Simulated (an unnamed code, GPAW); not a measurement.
# Screening of a field by Cl/Pt(100)

How does Cl/Pt(100) screen a perpendicular field?

Calculated with GPAW 26.7.0 and the unnamed code; unnamed-code plane waves; slab in vacuum with a dipole correction, relaxation; PAW set soft_1, in the first sound run; inputs show where later runs differ.

### Step 1. The starting structure

The cell holds 17 atoms: 16 Pt and 1 Cl. Cell: a = 5.544 Å, b = 5.544 Å, c = 23.430 Å, α = 90.0°, β = 90.0°, γ = 90.0°. Vacuum lies along c.

### Step 2. Relaxing the atoms

The atoms are relaxed first, since the surface dipole, and with it the work function, follows the positions of the outer layers. The lowest 8 atoms are held at bulk positions and keep their forces.

input.yaml

```yaml
crystal:
  lattice:
    - [5.5437171645, 0.0, 0.0]
    - [0.0, 5.5437171645, 0.0]
    - [0.0, 0.0, 23.4302906179]
  atoms:
    - { symbol: Pt, position: [0.25, 0.25, 0.3414383599] }
    - { symbol: Pt, position: [0.0, 0.0, 0.425090758] }
    - { symbol: Pt, position: [0.25, 0.25, 0.5087431562] }
    - { symbol: Pt, position: [0.0, 0.0, 0.5923955544] }
    - { symbol: Pt, position: [0.25, 0.75, 0.3414383599] }
    - { symbol: Pt, position: [0.0, 0.5, 0.425090758] }
    - { symbol: Pt, position: [0.25, 0.75, 0.5087431562] }
    - { symbol: Pt, position: [0.0, 0.5, 0.5923955544] }
    - { symbol: Pt, position: [0.75, 0.25, 0.3414383599] }
    - { symbol: Pt, position: [0.5, 0.0, 0.425090758] }
    - { symbol: Pt, position: [0.75, 0.25, 0.5087431562] }
    - { symbol: Pt, position: [0.5, 0.0, 0.5923955544] }
    - { symbol: Pt, position: [0.75, 0.75, 0.3414383599] }
    - { symbol: Pt, position: [0.5, 0.5, 0.425090758] }
    - { symbol: Pt, position: [0.75, 0.75, 0.5087431562] }
    - { symbol: Pt, position: [0.5, 0.5, 0.5923955544] }
    - { symbol: Cl, position: [0.25, 0.25, 0.6585616401] }
kpoints:
  mp_grid: { grid: [6, 6, 1] }
hamiltonian:
  xc: pbe
  pseudopotentials: { kind: paw, paw: { folder: soft_1 } }
scf:
  occupations: { method: fermi_dirac, width: 0.1 }
efield:
  axis: 3
  dipole_correction: true
  ramp_width: 0.05
relax:
  f_tol: 0.02
  max_steps: 60
  constraints: [{ sites: [0, 1, 4, 5, 8, 9, 12, 13] }]
output:
  write_potential: true
  write_density: true
  volumetric_format: npy
```

Command:

```
$ dft run input.yaml --threads 4 --pin off --max-ram 8192MiB --backend cpu --events-out ev --progress --plain --runs-dir out
```

Numbers of over 12 decimals in the logs are rounded to 6 here.

The log of the run:

```text
Engine: dft, aarch64-unknown-linux-gnu
Pseudopotentials: kind: paw
Pseudopotential: Pt, paw, valence charge 18, recommended cutoff 420 eV (normal), soft_1/Pt.paw
Pseudopotential: Cl, paw, valence charge 7, recommended cutoff 420 eV (normal), soft_1/Cl.paw
Functional definition: PBE
  parameter kappa = 0.804
  parameter beta = 0.066725
  exchange = pbe_x(kappa = kappa, mu = beta*pi^2/3)
  correlation = pbe_c(beta = beta)
Crystal: 17 atoms, lattice volume = 720.078 Å³
Basis set: ecut = 420 eV, 14115 PW (Γ), exchange–correlation on 80×80×320 points (8 copies of the dense FFT grid, shifted against one another)
Bands: 177, of which v1, the nominal top of the filled ones, is band 148 counted from 1 (147 counted from 0)
Symmetry: 8 space group operations
Space group: P4mm (ITA 99), of the structure as read, at distance tolerance 9.0e-5 Å
k-points: 10 of 36
Non-local potential: Pt, projectors of the file, l = 0: 3, l = 1: 2, l = 2: 2, l = 3: 1
Non-local potential: Cl, projectors of the file, l = 0: 2, l = 1: 2, l = 2: 1
PAW form: soft (Blöchl's): semilocal exchange-correlation on the pseudo side does not see the compensation charge
PAW one-centre angular grid: Pt, 590 points (default); XC on 64 Gauss nodes
PAW one-centre angular grid: Cl, 110 points (default); XC on 64 Gauss nodes
Initial density: superposition of atomic densities (neutral atoms: chi_scale 0, normalization atom)
Initial wavefunctions: pseudopotential atomic-orbital guess
Functional: x = pbe(κ = 0.804, μ = 0.219515), c = pbe(β = 0.066725)
SCF iter   1: F=—  HF=-201474.560512 eV  |F-HF|=—  |Δ(HF+E_count)|=         —  Δρ=5.13e-2  dr2=2.63e1  ethr=3.10e-3  p=-0.000 e·Å  D=-1.46e-6 V/Å  ΔV_dip=0.00 eV  dr2_dipole=2.03e0  V_vac-E_F(+/−)=4.63/4.63 eV  ⟨swp⟩=7.7  Hψ=7542  notcnv=0  defer=54
efield: sawtooth ramp at fractional position 0.9750 (placed from the atoms, in the widest stretch of the axis that holds none; the zero of the levels goes with the place), width 0.0500; the density the first Hamiltonian is built on has a dipole p = -0.000 e·Å; the dipole correction subtracts the counter field D = -1.46e-6 V/Å, which shifts the + side's vacuum level by +0.00 eV against the − side's; the planar-averaged density in the ramp window peaks in size at 6.4e-6 e/Å³
preconditioner: auto → LDOS  [metal: Δε(μ)=0.023 eV  Ē_g=7.270 eV  σ=0.100 eV  W_gap=0.06  n_scr=148 (ndim 8)  ℏωp=17.9 eV  f_vac=0.585  D(μ)=26.72/eV (n_scr^D=222)  β→1.0]
SCF iter   2: F=—  HF=-201473.750826 eV  |F-HF|=—  |Δ(HF+E_count)|=   8.10e-1  Δρ=4.12e-2  dr2=1.64e1  ethr=3.10e-3  p=0.096 e·Å  D=2.42e-2 V/Å  ΔV_dip=-0.57 eV  dr2_dipole=1.11e-1  V_vac-E_F(+/−)=4.97/5.53 eV  ⟨swp⟩=3.0  Hψ=4607  notcnv=0  defer=109
SCF iter   3: F=—  HF=-201469.459865 eV  |F-HF|=—  |Δ(HF+E_count)|=    4.29e0  Δρ=9.76e-3  dr2=1.58e0  ethr=3.10e-3  p=0.108 e·Å  D=2.71e-2 V/Å  ΔV_dip=-0.63 eV  dr2_dipole=7.92e-2  V_vac-E_F(+/−)=4.96/5.60 eV  ⟨swp⟩=2.2  Hψ=3497  notcnv=0  defer=132
SCF iter   4: F=—  HF=-201469.293454 eV  |F-HF|=—  |Δ(HF+E_count)|=   1.66e-1  Δρ=2.93e-3  dr2=4.50e-1  ethr=5.34e-4  p=0.102 e·Å  D=2.57e-2 V/Å  ΔV_dip=-0.60 eV  dr2_dipole=5.10e-3  V_vac-E_F(+/−)=4.94/5.55 eV  ⟨swp⟩=2.2  Hψ=2852  notcnv=0  defer=128
SCF iter   5: F=—  HF=-201469.259332 eV  |F-HF|=—  |Δ(HF+E_count)|=   3.41e-2  Δρ=1.51e-3  dr2=5.62e-2  ethr=1.53e-4  p=0.114 e·Å  D=2.85e-2 V/Å  ΔV_dip=-0.67 eV  dr2_dipole=1.76e-3  V_vac-E_F(+/−)=5.00/5.67 eV  ⟨swp⟩=2.1  Hψ=2405  notcnv=0  defer=128
SCF iter   6: F=—  HF=-201469.257049 eV  |F-HF|=—  |Δ(HF+E_count)|=   2.28e-3  Δρ=5.92e-4  dr2=7.37e-3  ethr=1.90e-5  p=0.109 e·Å  D=2.73e-2 V/Å  ΔV_dip=-0.64 eV  dr2_dipole=3.29e-4  V_vac-E_F(+/−)=5.02/5.66 eV  ⟨swp⟩=2.0  Hψ=2331  notcnv=0  defer=128
SCF iter   7: F=—  HF=-201469.256099 eV  |F-HF|=—  |Δ(HF+E_count)|=   9.50e-4  Δρ=2.66e-4  dr2=1.57e-3  ethr=2.50e-6  p=0.109 e·Å  D=2.73e-2 V/Å  ΔV_dip=-0.64 eV  dr2_dipole=8.19e-5  V_vac-E_F(+/−)=5.02/5.66 eV  ⟨swp⟩=2.0  Hψ=2517  notcnv=0  defer=128
SCF iter   8: F=—  HF=-201469.256117 eV  |F-HF|=—  |Δ(HF+E_count)|=   1.79e-5  Δρ=8.89e-5  dr2=1.67e-4  ethr=5.31e-7  p=0.108 e·Å  D=2.72e-2 V/Å  ΔV_dip=-0.64 eV  dr2_dipole=4.57e-6  V_vac-E_F(+/−)=5.02/5.66 eV  ⟨swp⟩=2.1  Hψ=2458  notcnv=0  defer=128
SCF iter   9: F=—  HF=-201469.256107 eV  |F-HF|=—  |Δ(HF+E_count)|=   9.71e-6  Δρ=4.12e-5  dr2=3.06e-5  ethr=5.68e-8  p=0.108 e·Å  D=2.72e-2 V/Å  ΔV_dip=-0.64 eV  dr2_dipole=1.13e-6  V_vac-E_F(+/−)=5.02/5.66 eV  ⟨swp⟩=2.0  Hψ=2470  notcnv=0  defer=128
SCF iter  10: F=—  HF=-201469.256107 eV  |F-HF|=—  |Δ(HF+E_count)|=   1.52e-7  Δρ=2.56e-5  dr2=1.20e-5  ethr=3.39e-9  p=0.108 e·Å  D=2.72e-2 V/Å  ΔV_dip=-0.64 eV  dr2_dipole=7.37e-7  V_vac-E_F(+/−)=5.02/5.66 eV  ⟨swp⟩=12.0  Hψ=15133  notcnv=0
SCF iter  11: F=-201469.256107 eV  HF=-201469.256108 eV  |F-HF|=1.10e-6  |Δ(HF+E_count)|=   3.32e-7  Δρ=9.82e-6  dr2=1.85e-6  ethr=3.39e-9  p=0.108 e·Å  D=2.72e-2 V/Å  ΔV_dip=-0.64 eV  dr2_dipole=1.08e-8  V_vac-E_F(+/−)=5.02/5.66 eV  ⟨swp⟩=11.6  Hψ=14324  notcnv=0
SCF 1 converged in 11 iterations: F = -201469.256107 eV  dr2 = 1.85e-6
  greatest PAW one-centre occupation: 1.000 electrons in one spin orbital (limit 2), on the Pt atom at site 14 (counted from 0), in its partial waves of l = 0
relax step   1: F+E_penalty+E_count = -201469.25610665 eV  Δ(F+E_penalty+E_count) = +0.000e0 eV  max|allowed force component| = 1.101e0 eV/Å  Δτ_max = 0.0000 Å  (11 SCF iters, dr2 threshold 1.00e-5 eV, accepted)
Initial density: handed on by an earlier stage of this run
Initial wavefunctions: those handed on with the density
iter 1 solved again at ethr=4.43e-4 eV; its pass at ethr=3.10e-3 eV (dr2=1.31e0 eV) is discarded
SCF iter   1: F=—  HF=-201469.501635 eV  |F-HF|=—  |Δ(HF+E_count)|=         —  Δρ=9.50e-3  dr2=1.34e0  ethr=4.43e-4  p=0.108 e·Å  D=2.72e-2 V/Å  ΔV_dip=-0.64 eV  dr2_dipole=3.91e-1  V_vac-E_F(+/−)=5.06/5.70 eV  ⟨swp⟩=1.2  Hψ=6738  notcnv=0  defer=115
efield: sawtooth ramp at fractional position 0.9750 (handed on by an earlier solve), width 0.0500; the density the first Hamiltonian is built on has a dipole p = 0.108 e·Å; the dipole correction subtracts the counter field D = 2.72e-2 V/Å, which shifts the + side's vacuum level by -0.64 eV against the − side's; the planar-averaged density in the ramp window peaks in size at 3.2e-6 e/Å³
preconditioner: auto → LDOS  [metal: Δε(μ)=0.008 eV  Ē_g=7.210 eV  σ=0.100 eV  W_gap=0.02  n_scr=148 (ndim 8)  ℏωp=17.9 eV  f_vac=0.578  D(μ)=28.99/eV (n_scr^D=264)  β→1.0]
[...]
SCF 3 converged in 7 iterations: F = -201469.487050 eV  dr2 = 6.19e-6
  Residual-converged pass: ⟨swp⟩=1.0  Hψ=1810  notcnv=0  max |occ|·‖R‖ = 6.9e-9 eV (tolerance 1.0e-8 eV)  dr2=6.19e-6  dr2_onsite=8.84e-8  max |Δocc| = 4.3e-11
relax step   3: F+E_penalty+E_count = -201469.48704974 eV  Δ(F+E_penalty+E_count) = -5.722e-2 eV  max|allowed force component| = 2.181e-1 eV/Å  Δτ_max = 0.0628 Å  (7 SCF iters, dr2 threshold 9.95e-6 eV, accepted)
[...]
relax step   4: F+E_penalty+E_count = -201469.49303984 eV  Δ(F+E_penalty+E_count) = -5.990e-3 eV  max|allowed force component| = 9.059e-2 eV/Å  Δτ_max = 0.0394 Å  (7 SCF iters, dr2 threshold 6.25e-6 eV, accepted)
[...]
relax step   5: F+E_penalty+E_count = -201469.49408282 eV  Δ(F+E_penalty+E_count) = -1.043e-3 eV  max|allowed force component| = 5.569e-2 eV/Å  Δτ_max = 0.0459 Å  (8 SCF iters, dr2 threshold 1.42e-6 eV, accepted)
[...]
relax step   6: F+E_penalty+E_count = -201469.49464796 eV  Δ(F+E_penalty+E_count) = -5.651e-4 eV  max|allowed force component| = 2.347e-3 eV/Å  Δτ_max = 0.0198 Å  (7 SCF iters, dr2 threshold 5.35e-7 eV, accepted)
iter 1 solved again at ethr=1.30e-10 eV; its pass at ethr=3.10e-3 eV (dr2=3.85e-7 eV) is discarded
SCF iter   1: F=—  HF=-201469.494511 eV  |F-HF|=—  |Δ(HF+E_count)|=         —  Δρ=4.39e-6  dr2=3.82e-7  ethr=1.30e-10  p=0.074 e·Å  D=1.87e-2 V/Å  ΔV_dip=-0.44 eV  dr2_dipole=2.07e-9  V_vac-E_F(+/−)=5.23/5.67 eV  ⟨swp⟩=1.0  Hψ=4160  notcnv=0  defer=129
efield: sawtooth ramp at fractional position 0.9750 (handed on by an earlier solve), width 0.0500; the density the first Hamiltonian is built on has a dipole p = 0.074 e·Å; the dipole correction subtracts the counter field D = 1.87e-2 V/Å, which shifts the + side's vacuum level by -0.44 eV against the − side's; the planar-averaged density in the ramp window peaks in size at 7.1e-6 e/Å³
preconditioner: auto → LDOS  [metal: Δε(μ)=0.017 eV  Ē_g=7.266 eV  σ=0.100 eV  W_gap=0.04  n_scr=148 (ndim 8)  ℏωp=17.9 eV  f_vac=0.579  D(μ)=29.88/eV (n_scr^D=264)  β→1.0]
SCF iter   2: F=—  HF=-201469.494648 eV  |F-HF|=—  |Δ(HF+E_count)|=   1.37e-4  Δρ=3.34e-6  dr2=2.39e-7  ethr=1.29e-10  p=0.074 e·Å  D=1.87e-2 V/Å  ΔV_dip=-0.44 eV  dr2_dipole=3.75e-10  V_vac-E_F(+/−)=5.23/5.67 eV  ⟨swp⟩=2.1  Hψ=2512  notcnv=0  defer=129
SCF iter   3: F=-201469.494648 eV  HF=-201469.494648 eV  |F-HF|=2.01e-8  |Δ(HF+E_count)|=   2.20e-8  Δρ=1.99e-6  dr2=8.45e-8  ethr=3.39e-11  p=0.074 e·Å  D=1.87e-2 V/Å  ΔV_dip=-0.44 eV  dr2_dipole=9.12e-12  V_vac-E_F(+/−)=5.23/5.67 eV  ⟨swp⟩=9.0  Hψ=13707  notcnv=0
SCF 7 converged in 3 iterations: F = -201469.494648 eV  dr2 = 8.45e-8
relax step   7: F+E_penalty+E_count = -201469.49464819 eV  Δ(F+E_penalty+E_count) = -2.342e-7 eV  max|allowed force component| = 2.478e-3 eV/Å  Δτ_max = 0.0000 Å  (3 SCF iters, accepted)
NSCF: frozen V_eff on 10 k-points
the band table was solved once a step of the walk had ended and its energy, with any forces and stress, was formed, with the checks that follow a solve (8610 applications of the Hamiltonian). They found nothing against the state; the energy, forces and stress were not computed again (output.eigenvalues in the input reference)
WARN: The output density's exchange-correlation potential varies sharply where the density is thin. Do not read a vacuum level from v_tot or v_xc, or from such a field of the output density. On a cell that repeats whose density bears no net charge and no dipole along the vacuum's axis use v_es (v_loc + v_h of the components); under efield.dipole_correction with no amplitude use v_es + v_field, which holds any externa [...]
SCF converged after 3 iterations
Free energy (F): -201469.494648 eV
Harris-Foulkes:  -201469.494648 eV  (|F-HF|=2.01e-8)
Internal energy: -201468.555941 eV  (E = F + TS)
E sigma→0 (E₀):  -201469.025295 eV
Entropy (-TS):   -0.938707 eV (-55.218 meV/atom)
Fermi energy:    4.497246 eV
Dipole field:    D = 0.018675 V/Å  (p = 0.074315 e·Å, saw-weighted, corrected)
Work function:   Φ+ = 5.2299 eV   Φ− = 5.6675 eV
Levels:          The Fermi level and band energies are counted from a zero that moves with the ramp; work functions are not
--- Per-component energies (eV) ---
  E_band       = -7410.070246
  E_kinetic    = 9690.857978
  E_local      = -452129.553339  (includes V_loc(G=0)·N_el)
  E_nonlocal   = 3294.948276
  E_hartree    = 220626.970904
  E_xc         = -3811.947210
  E_vxc        = -4440.728346  (∫ρ·V_xc dr)
  E_paw        = -152400.701525  (= ΣΔE_a)
  E_vpaw       = -5083.006017  (= ΣTr[D̂ρ^β])
  E_aug_tail   = 0.018186  (compensation charges beyond the density's cutoff)
  E_efield     = 0.000694  (sawtooth field / dipole correction)
  E_vefield    = 3.463938  (∫n·V_field dr)
  E_ewald      = 173260.850096
  E_smearing   = -0.938707  (= −TS)
  E_closure    = 0.000000  (closes the sum)
  Σ components = -201469.494648   (vs F -201469.494648, Δ=0.00e0)
--- Forces (eV/Å), atoms counted from 1 ---
  atom   1  Pt    -0.00000000     0.00000000    -0.28393995
  atom   2  Pt    -0.06746194    -0.06746194     0.08628070
  atom   3  Pt    -0.00000000     0.00000000     0.00033294
  atom   4  Pt    -0.00095313    -0.00095313    -0.00046586
  atom   5  Pt    -0.00000000     0.00000000    -0.01942990
  atom   6  Pt    -0.06746194     0.06746194     0.08628070
  atom   7  Pt     0.00000000     0.00000000     0.00169548
  atom   8  Pt    -0.00095313     0.00095313    -0.00046586
  atom   9  Pt     0.00000000     0.00000000    -0.01942990
  atom  10  Pt     0.06746194    -0.06746194     0.08628070
  atom  11  Pt    -0.00000000     0.00000000     0.00169548
  atom  12  Pt     0.00095313    -0.00095313    -0.00046586
  atom  13  Pt    -0.00000000     0.00000000    -0.02510254
  atom  14  Pt     0.06746194     0.06746194     0.08628070
  atom  15  Pt     0.00000000     0.00000000    -0.00154925
  atom  16  Pt     0.00095313     0.00095313    -0.00046586
  atom  17  Cl     0.00000000     0.00000000     0.00247820
  max |Σ_I F_I| component: 9.97e-6 eV/Å
--- Band table (eV; the first three rows and the last of 10) ---
  k-point 0: bands = [... 144 lower, 4.6087, 4.7169, 4.7169, 4.9678, 5.0345, 5.0384, 5.4846, 5.5645, ... 25 higher]
  k-point 1: bands = [... 144 lower, 4.4692, 4.5175, 4.5923, 4.6918, 4.7099, 4.7842, 5.0141, 5.1051, ... 25 higher]
  k-point 2: bands = [... 144 lower, 4.3847, 4.4307, 4.5027, 4.5252, 4.5983, 4.6584, 4.7113, 4.7600, ... 25 higher]
  k-point 9: bands = [... 144 lower, 3.5959, 3.9100, 3.9100, 4.3563, 4.5371, 4.5718, 4.5718, 4.5837, ... 25 higher]
--- Relaxed structure (7 steps of the walk, 7 accepted, 0 SCFs on fresh bases) ---
  F+E_penalty+E_count = -201469.49464819 eV   max|allowed force component| = 2.478e-3 eV/Å
  atoms:
    - { symbol: Pt, position: [0.25, 0.25, 0.341438] }
    - { symbol: Pt, position: [0.0, 0.0, 0.425091] }
    - { symbol: Pt, position: [0.25, 0.25, 0.510219] }
    - { symbol: Pt, position: [-0.00453906, -0.00453906, 0.596364] }
    - { symbol: Pt, position: [0.25, 0.750000, 0.341438] }
    - { symbol: Pt, position: [0.0, 0.5, 0.425091] }
    - { symbol: Pt, position: [0.25, 0.750000, 0.509616] }
    - { symbol: Pt, position: [-0.00453906, 0.504539, 0.596364] }
    - { symbol: Pt, position: [0.750000, 0.25, 0.341438] }
    - { symbol: Pt, position: [0.5, 0.0, 0.425091] }
    - { symbol: Pt, position: [0.750000, 0.25, 0.509616] }
    - { symbol: Pt, position: [0.504539, -0.00453906, 0.596364] }
    - { symbol: Pt, position: [0.750000, 0.750000, 0.341438] }
    - { symbol: Pt, position: [0.5, 0.5, 0.425091] }
    - { symbol: Pt, position: [0.750000, 0.750000, 0.514021] }
    - { symbol: Pt, position: [0.504539, 0.504539, 0.596364] }
    - { symbol: Cl, position: [0.25, 0.25, 0.667979] }
```

The job ended after 3.2 min (4 threads of Arm Neoverse V2, shared host; peak memory 2.8 GiB; 13 min of CPU time).

This run has no spin polarisation although its electron count is odd.

The steps of the relaxation:

```csv
step,energy less that of the first step (eV),largest force component (eV/Å)
1,0.0000,1.1011
2,-0.1737,0.3991
3,-0.2309,0.2181
4,-0.2369,0.0906
5,-0.2380,0.0557
6,-0.2385,0.0023
7,-0.2385,0.0025
```

The run keeps the 8 symmetry operations that it works with, so distortions that break them were not tested.

The atoms that moved most (Å):

```csv
atom,dx,dy,dz,length
Cl17,0.000,0.000,0.221,0.221
Pt15,0.000,0.000,0.124,0.124
Pt4,-0.025,-0.025,0.093,0.100
Pt12,0.025,-0.025,0.093,0.100
Pt8,-0.025,0.025,0.093,0.100
Pt16,0.025,0.025,0.093,0.100
Pt3,0.000,0.000,0.035,0.035
Pt11,0.000,0.000,0.020,0.020
```

Numbers from this step:

| Property | Result |
| --- | --- |
| free energy | -201469.4946 eV |
| smearing term TS | 0.9387 eV |
| symmetry operations | 8 |
| upper work function | 5.230 eV |
| lower work function | 5.667 eV |
| dipole along the normal | 0.07432 e·Å |
| dipole field | 0.01867 V/Å |
| vacuum level above | 9.727 eV |
| vacuum level below | 10.16 eV |

The electrostatic potential energy of an electron (with the applied field's), less the Fermi level, planar mean oscillates, so the rows of the table below give means over windows of 1 Å about each position, cut where the curve ends. Its maxima inside the range that stand out by 2 % of the span (Å: eV): 8.9: -2.86, 11.0: -2.45, 13.0: -2.46. Its minima: 8.1: -19.3, 10.0: -19.8, 12.0: -19.7, 13.9: -19.4.

Table of electrostatic potential energy of an electron (with the applied field's), less the Fermi level, planar mean by z; means over each step:

```csv
z (Å),"electrostatic potential energy of an electron (with the applied field's), less the Fermi level, planar mean (eV)"
0,5.54
1,5.67
2,5.67
3,5.67
4,5.67
5,5.65
6,5.33
7,-0.456
8,-16.6
9,-6.87
10,-17.0
11,-6.48
12,-17.0
13,-6.32
14,-16.8
15,-2.10
16,2.27
17,4.98
18,5.22
19,5.23
20,5.23
21,5.23
22,5.23
23,5.28
```

The valence density, planar mean oscillates, so the rows of the table below give means over windows of 1.9 Å about each position, cut where the curve ends. Its maxima inside the range that stand out by 2 % of the span (Å: e/Å³): 8.1: 2.02, 10.0: 2.06, 12.0: 2.04, 13.9: 2.02. Its minima: 8.9: 0.452, 11.0: 0.415, 13.0: 0.427.

Table of valence density, planar mean by z; means over each step:

```csv
z (Å),"valence density, planar mean (e/Å³)"
2.85,4.2e-6
4.75,8.5e-4
6.65,0.243
8.55,1.19
10.45,1.17
12.35,1.19
14.25,1.15
16.15,0.111
18.05,0.00111
19.95,2.3e-6
```

The relaxation lowered the energy of the cell by 0.239 eV.

(Part 1 of 2 ends here.)

[Logs are printed without paths, hosts, clocks, repeated set-up lines and the standing remarks that a program may print on its own settings, such as how far it seeks lower states.]

[Hosts, paths, dates, database ids (printed as entryN), source tags and the programs' standing remarks are cut or masked in the printed files.]
